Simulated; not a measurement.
# Core levels in a random alloy: Mg7Cd (Cd on 12 % of the Mg sites, one arrangement)

Wanted: how composition and neighbours shift and broaden the core lines of Mg7Cd (Cd on 12 % of the Mg sites, one arrangement). Spin–orbit coupling is left out of the bands throughout.

Calculated with an electronic-structure code; DFT, LDA, plane-wave PAW, default files, scalar-relativistic.

## 1. The structure

The structure is monoclinic, space group C2/c (No. 15). Conventional cell: a = 10.382 Å, b = 11.053 Å, c = 8.226 Å, α = 90.00°, β = 129.13°, γ = 90.00°. Nearest to Mg lie 12 Mg at 3.18 to 3.19 Å. Nearest to Cd lie 12 Mg at 3.18 to 3.19 Å. Nearest to Mg lie 10 Mg at 3.18 to 3.19 Å and 2 Cd at 3.18 to 3.19 Å. Mg has 10 Mg at 3.18 to 3.19 Å and 2 Cd at 3.18 to 3.19 Å nearest. Nearest to Mg lie 10 Mg at 3.18 to 3.19 Å and 2 Cd at 3.18 to 3.19 Å. It derives from Mg. How the cell was made: random alloy; site: Mg; solute: Cd; fraction 0.125; sites picked by the rule 'random', which a small cell need not show; lattice typed at the start. Farther neighbours are not listed.

## 2. Relaxing the atoms

Atoms near a foreign or missing neighbour move off the ideal sites, so they are relaxed first.

The input, input.yaml:

```yaml
crystal:
  lattice:
    - [-4.7860951731, 2.7632533366, 5.191187868]
    - [-4.7860951731, 2.7632533366, -5.191187868]
    - [-3.1907301154, -5.5265066731, 5.191187868]
  atoms:
    - { symbol: Mg, position: [0.875, 0.625, 0.75] }
    - { symbol: Cd, position: [0.375, 0.125, 0.75] }
    - { symbol: Mg, position: [0.25, 0.75, 0.5] }
    - { symbol: Mg, position: [0.75, 0.25, 0.5] }
    - { symbol: Mg, position: [0.625, 0.875, 0.25] }
    - { symbol: Mg, position: [0.125, 0.375, 0.25] }
    - { symbol: Mg, position: [0.5, 0.5, 0.0] }
    - { symbol: Mg, position: [0.0, 0.0, 0.0] }
    - { symbol: Mg, position: [0.3333333333, 0.3333333333, 0.5] }
    - { symbol: Mg, position: [0.8333333333, 0.8333333333, 0.5] }
    - { symbol: Cd, position: [0.7083333333, 0.4583333333, 0.25] }
    - { symbol: Mg, position: [0.2083333333, 0.9583333333, 0.25] }
    - { symbol: Mg, position: [0.0833333333, 0.5833333333, 0.0] }
    - { symbol: Mg, position: [0.5833333333, 0.0833333333, 0.0] }
    - { symbol: Mg, position: [0.9583333333, 0.2083333333, 0.75] }
    - { symbol: Mg, position: [0.4583333333, 0.7083333333, 0.75] }
kpoints:
  mp_grid: { grid: [4, 4, 4] }
scf:
  occupations: { method: fermi_dirac, width: 0.08 }
  n_extra_bands: 16
hamiltonian:
  xc: lda
  pseudopotentials: { kind: paw }
output:
  forces: true
relax:
  f_tol: 0.04
  max_steps: 35
```

Command:

```bash
$ dft run input.yaml --threads 4 --pin off --max-ram 14336MiB --backend cpu --events-out ev --progress --plain --runs-dir out
```

Numbers of over 12 decimals in the logs are rounded to 6 here.

What it wrote:

```text
scf.n_extra_bands = 16 over 90 filled bands (N_el = 180.0): the run solves 106 bands
Engine: dft, x86_64-unknown-linux-gnu
Pseudopotentials: kind: paw
Pseudopotential: Mg, paw, valence charge 10, recommended cutoff 420 eV (normal), Mg.paw
Pseudopotential: Cd, paw, valence charge 20, recommended cutoff 420 eV (normal), Cd.paw
Functional definition: SPW92
  exchange = slater_x
  correlation = pw_c
Crystal: 16 atoms, lattice volume = 366.157 Å³
Basis set: ecut = 420 eV, 7159 PW (Γ)
Bands: 106, of which v1, the nominal top of the filled ones, is band 90 counted from 1 (89 counted from 0)
Symmetry: 4 space group operations
Space group: C2/c (ITA 15), of the structure as read, at distance tolerance 7.2e-5 Å
k-points: 24 of 64
Non-local potential: Mg, projectors of the file, l = 0: 3, l = 1: 2, l = 2: 1
Non-local potential: Cd, projectors of the file, l = 0: 3, l = 1: 2, l = 2: 2, l = 3: 1
PAW form: soft (Blöchl's): semilocal exchange-correlation on the pseudo side does not see the compensation charge
PAW frozen core: Mg, regenerated for the run's functional, and the local potential with it (the file was generated under x = pbe(κ = 0.804, μ = 0.219515), c = pbe(β = 0.066725))
PAW frozen core: Cd, regenerated for the run's functional, and the local potential with it (the file was generated under x = pbe(κ = 0.804, μ = 0.219515), c = pbe(β = 0.066725))
PAW one-centre angular grid: Mg, 110 points (default); XC on 64 Gauss nodes
PAW one-centre angular grid: Cd, 590 points (default); XC on 64 Gauss nodes
Initial density: superposition of atomic densities (neutral atoms: chi_scale 0, normalization atom), corrected by the library's trained network
Initial wavefunctions: pseudopotential atomic-orbital guess
Functional: x = slater, c = lda
SCF iter   1: F=—  HF=-42858.639191 eV  |F-HF|=—  |Δ(HF+E_count)|=         —  Δρ=6.76e-3  dr2=9.77e-2  ethr=1.77e-3  ⟨swp⟩=8.3  Hψ=9794  notcnv=0  defer=21
preconditioner: auto → Kerker (q_TF=auto, 2.424 Å⁻¹)  [metal: Δε(μ)=0.014 eV  Ē_g=7.256 eV  σ=0.080 eV  W_gap=0.04  n_scr=88 (ndim 8)  ℏωp=14.0 eV  f_vac=0.000  D(μ)=7.04/eV (n_scr^D=34)]
SCF iter   2: F=—  HF=-42858.580210 eV  |F-HF|=—  |Δ(HF+E_count)|=   5.90e-2  Δρ=2.68e-3  dr2=3.11e-2  ethr=5.43e-5  ⟨swp⟩=2.0  Hψ=5213  notcnv=0  defer=38
SCF iter   3: F=—  HF=-42858.573416 eV  |F-HF|=—  |Δ(HF+E_count)|=   6.79e-3  Δρ=8.64e-4  dr2=7.11e-3  ethr=1.73e-5  ⟨swp⟩=3.0  Hψ=4712  notcnv=0  defer=38
SCF iter   4: F=—  HF=-42858.572172 eV  |F-HF|=—  |Δ(HF+E_count)|=   1.24e-3  Δρ=2.25e-4  dr2=2.88e-4  ethr=3.95e-6  ⟨swp⟩=2.0  Hψ=2810  notcnv=0  defer=38
iter 5 did not close the SCF: its close was put off for the readings that it lacked (scf_convergence_deferred on its scf_iter line)
SCF iter   5: F=-42858.572100 eV  HF=-42858.572100 eV  |F-HF|=4.21e-7  |Δ(HF+E_count)|=   7.18e-5  Δρ=8.08e-5  dr2=1.60e-5  ethr=1.60e-7  ⟨swp⟩=2.1  Hψ=4284  notcnv=0  defer=38
SCF iter   6: F=-42858.572102 eV  HF=-42858.572103 eV  |F-HF|=2.07e-7  |Δ(HF+E_count)|=   2.63e-6  Δρ=1.18e-5  dr2=7.33e-7  ethr=8.87e-9  ⟨swp⟩=2.0  Hψ=7606  notcnv=0
SCF 1 converged in 6 iterations: F = -42858.572102 eV  dr2 = 7.33e-7
  greatest PAW one-centre occupation: 1.000 electrons in one spin orbital (limit 2), on the Cd atom at site 10 (counted from 0), in its partial waves of l = 0
relax step   1: F+E_penalty+E_count = -42858.57210240 eV  Δ(F+E_penalty+E_count) = +0.000e0 eV  max|allowed force component| = 1.195e-1 eV/Å  Δτ_max = 0.0000 Å  (6 SCF iters, dr2 threshold 4.00e-5 eV, accepted)
Initial density: handed on by an earlier stage of this run
Initial wavefunctions: those handed on with the density
iter 1 solved again at ethr=8.34e-6 eV; its pass at ethr=3.10e-3 eV (dr2=1.50e-2 eV) is discarded
SCF iter   1: F=—  HF=-42858.602306 eV  |F-HF|=—  |Δ(HF+E_count)|=         —  Δρ=1.09e-3  dr2=1.53e-2  ethr=8.34e-6  ⟨swp⟩=2.0  Hψ=8361  notcnv=0  defer=26
preconditioner: auto → Kerker (q_TF=auto, 2.424 Å⁻¹)  [metal: Δε(μ)=0.004 eV  Ē_g=7.260 eV  σ=0.080 eV  W_gap=0.01  n_scr=88 (ndim 8)  ℏωp=14.0 eV  f_vac=0.000  D(μ)=7.05/eV (n_scr^D=34)]
SCF iter   2: F=—  HF=-42858.600154 eV  |F-HF|=—  |Δ(HF+E_count)|=   2.15e-3  Δρ=6.47e-4  dr2=7.14e-3  ethr=8.34e-6  ⟨swp⟩=1.0  Hψ=2479  notcnv=0  defer=26
SCF iter   3: F=—  HF=-42858.598647 eV  |F-HF|=—  |Δ(HF+E_count)|=   1.51e-3  Δρ=1.63e-4  dr2=2.82e-4  ethr=3.97e-6  ⟨swp⟩=2.0  Hψ=3117  notcnv=0  defer=26
SCF iter   4: F=—  HF=-42858.598574 eV  |F-HF|=—  |Δ(HF+E_count)|=   7.32e-5  Δρ=7.55e-5  dr2=3.16e-5  ethr=1.57e-7  ⟨swp⟩=2.1  Hψ=4281  notcnv=0  defer=26
SCF iter   5: F=—  HF=-42858.598518 eV  |F-HF|=—  |Δ(HF+E_count)|=   5.58e-5  Δρ=2.42e-5  dr2=1.86e-6  ethr=1.76e-8  ⟨swp⟩=2.0  Hψ=4652  notcnv=0  defer=26
SCF iter   6: F=—  HF=-42858.598518 eV  |F-HF|=—  |Δ(HF+E_count)|=   1.24e-7  Δρ=5.96e-6  dr2=1.69e-7  ethr=1.04e-9  ⟨swp⟩=2.0  Hψ=4304  notcnv=0  defer=26
SCF iter   7: F=-42858.598518 eV  HF=-42858.598518 eV  |F-HF|=5.20e-9  |Δ(HF+E_count)|=   3.11e-8  Δρ=1.52e-6  dr2=1.13e-8  ethr=5.56e-11  ⟨swp⟩=4.0  Hψ=7603  notcnv=0
SCF 2 converged in 7 iterations: F = -42858.598518 eV  dr2 = 1.13e-8
relax step   2: F+E_penalty+E_count = -42858.59851830 eV  Δ(F+E_penalty+E_count) = -2.642e-2 eV  max|allowed force component| = 2.454e-2 eV/Å  Δτ_max = 0.0439 Å  (7 SCF iters, accepted)
SCF converged after 7 iterations
Free energy (F): -42858.598518 eV
Harris-Foulkes:  -42858.598518 eV  (|F-HF|=5.20e-9)
Internal energy: -42858.455714 eV  (E = F + TS)
E sigma→0 (E₀):  -42858.527116 eV
Entropy (-TS):   -0.142805 eV (-8.925 meV/atom)
Fermi energy:    6.462245 eV
--- Per-component energies (eV) ---
  E_band       = -5986.983794
  E_kinetic    = 2061.368203
  E_local      = -30210.063510  (includes V_loc(G=0)·N_el)
  E_nonlocal   = 1429.645054
  E_hartree    = 11586.307765
  E_xc         = -746.000567
  E_vxc        = -956.207057  (∫ρ·V_xc dr)
  E_paw        = -11691.325608  (= ΣΔE_a)
  E_vpaw       = -1484.342872  (= ΣTr[D̂ρ^β])
  E_aug_tail   = 0.000009  (compensation charges beyond the density's cutoff)
  E_ewald      = -15292.026910
  E_core_change = 3.639849  (= ΣΔE_core)
  E_smearing   = -0.142805  (= −TS)
  E_closure    = -0.000000  (closes the sum)
  Σ components = -42858.598518   (vs F -42858.598518, Δ=0.00e0)
--- Forces (eV/Å), atoms counted from 1 ---
  atom   1  Mg    -0.01668343     0.00963218     0.00000000
  atom   2  Cd    -0.02397399     0.01384139    -0.00000000
  atom   3  Mg     0.00500091     0.00967022     0.00739059
  atom   4  Mg     0.00294929    -0.01024492    -0.00210737
  atom   5  Mg     0.00957396    -0.02281455     0.01908367
  atom   6  Mg     0.02454496     0.00311598    -0.01908367
  atom   7  Mg     0.01034701     0.00256830     0.00210737
  atom   8  Mg    -0.00587420    -0.00916602    -0.00739059
  atom   9  Mg    -0.00294929     0.01024492     0.00210737
  atom  10  Mg    -0.00500091    -0.00967022    -0.00739059
  atom  11  Cd     0.02397399    -0.01384139     0.00000000
  atom  12  Mg     0.01668343    -0.00963218     0.00000000
  atom  13  Mg     0.00587420     0.00916602     0.00739059
  atom  14  Mg    -0.01034701    -0.00256830    -0.00210737
  atom  15  Mg    -0.02454496    -0.00311598     0.01908367
  atom  16  Mg    -0.00957396     0.02281455    -0.01908367
  max |Σ_I F_I| component: 6.94e-18 eV/Å
--- Relaxed structure (2 steps of the walk, 2 accepted, 0 SCFs on fresh bases) ---
  F+E_penalty+E_count = -42858.59851830 eV   max|allowed force component| = 2.454e-2 eV/Å
  atoms:
    - { symbol: Mg, position: [0.877065, 0.627065, 0.750000] }
    - { symbol: Cd, position: [0.376689, 0.126689, 0.75] }
    - { symbol: Mg, position: [0.253722, 0.749680, 0.498314] }
    - { symbol: Mg, position: [0.747414, 0.251119, 0.501756] }
    - { symbol: Mg, position: [0.623449, 0.871689, 0.253438] }
    - { symbol: Mg, position: [0.121689, 0.373449, 0.246562] }
    - { symbol: Mg, position: [0.501119, 0.497414, -0.00175568] }
    - { symbol: Mg, position: [-0.000320496, 0.00372162, 0.0016855] }
    - { symbol: Mg, position: [0.335920, 0.332215, 0.498244] }
    - { symbol: Mg, position: [0.829612, 0.833654, 0.501686] }
    - { symbol: Cd, position: [0.706644, 0.456644, 0.250000] }
    - { symbol: Mg, position: [0.206268, 0.956268, 0.250000] }
    - { symbol: Mg, position: [0.083654, 0.579612, -0.0016855] }
    - { symbol: Mg, position: [0.582215, 0.085920, 0.00175568] }
    - { symbol: Mg, position: [0.961644, 0.209884, 0.753438] }
    - { symbol: Mg, position: [0.459884, 0.711644, 0.746562] }
```

Wall time 40 s (4 threads of Intel Xeon at 2.50GHz (Skylake/Cascade Lake), shared host); peak memory 1.4 GiB.

Step by step:

```
step  energy less that of the first step (eV)  largest force component (eV/Å)
   1                                   0.0000                          0.1195
   2                                  -0.0264                          0.0245
```

The run keeps the 4 symmetry operations that it works with, so distortions that break them were not tested.

The atoms that moved most (Å):

```
atom      dx      dy      dz  length
Mg16  -0.012   0.032  -0.027   0.044
 Mg6   0.034   0.006  -0.027   0.044
 Mg5   0.012  -0.032   0.027   0.044
Mg15  -0.034  -0.006   0.027   0.044
 Mg3  -0.011   0.019   0.012   0.025
 Mg8  -0.022   0.000  -0.012   0.025
Mg13   0.022   0.000   0.012   0.025
Mg10   0.011  -0.019  -0.012   0.025
```

Final coordinates:

```cif
data_structure
_symmetry_space_group_name_H-M 'P 1'
_symmetry_Int_Tables_number 1
_cell_length_a 7.5823
_cell_length_b 7.5823
_cell_length_c 8.2263
_cell_angle_alpha 115.598
_cell_angle_beta 64.402
_cell_angle_gamma 86.416
_cell_volume 366.16
loop_
_atom_site_label
_atom_site_type_symbol
_atom_site_fract_x
_atom_site_fract_y
_atom_site_fract_z
_atom_site_occupancy
Mg1 Mg 0.87707 0.62707 0.75000 1
Cd2 Cd 0.37669 0.12669 0.75000 1
Mg3 Mg 0.25372 0.74968 0.49831 1
Mg4 Mg 0.74741 0.25112 0.50176 1
Mg5 Mg 0.62345 0.87169 0.25344 1
Mg6 Mg 0.12169 0.37345 0.24656 1
Mg7 Mg 0.50112 0.49741 0.99824 1
Mg8 Mg 0.99968 0.00372 0.00169 1
Mg9 Mg 0.33592 0.33221 0.49824 1
Mg10 Mg 0.82961 0.83365 0.50169 1
Cd11 Cd 0.70664 0.45664 0.25000 1
Mg12 Mg 0.20627 0.95627 0.25000 1
Mg13 Mg 0.08365 0.57961 0.99831 1
Mg14 Mg 0.58221 0.08592 0.00176 1
Mg15 Mg 0.96164 0.20988 0.75344 1
Mg16 Mg 0.45988 0.71164 0.74656 1
```

Numbers from this step:

```yaml
free_energy: -42858.5985 eV
energy_at_zero_smearing: -42858.5271 eV
smearing_term_ts: 0.1428 eV
fermi_energy: 6.462 eV
symmetry_operations: 4
```

The relaxation ends 1.7 meV an atom lower, with a largest force component of 0.025 eV/Å.

(Part 1 of 3 ends here.)

[Logs are printed without paths, hosts, clocks, repeated set-up lines and the standing remarks that a program may print on its own settings, such as how far it seeks lower states.]

[Hosts, paths, dates, database ids (printed as entryN), source tags and the programs' standing remarks are cut or masked in the printed files.]

[Maps of the electrostatic potential energy from the program leave out the sawtooth potential of an applied field or a dipole correction, so their vacuum need not be flat; work functions include it.]
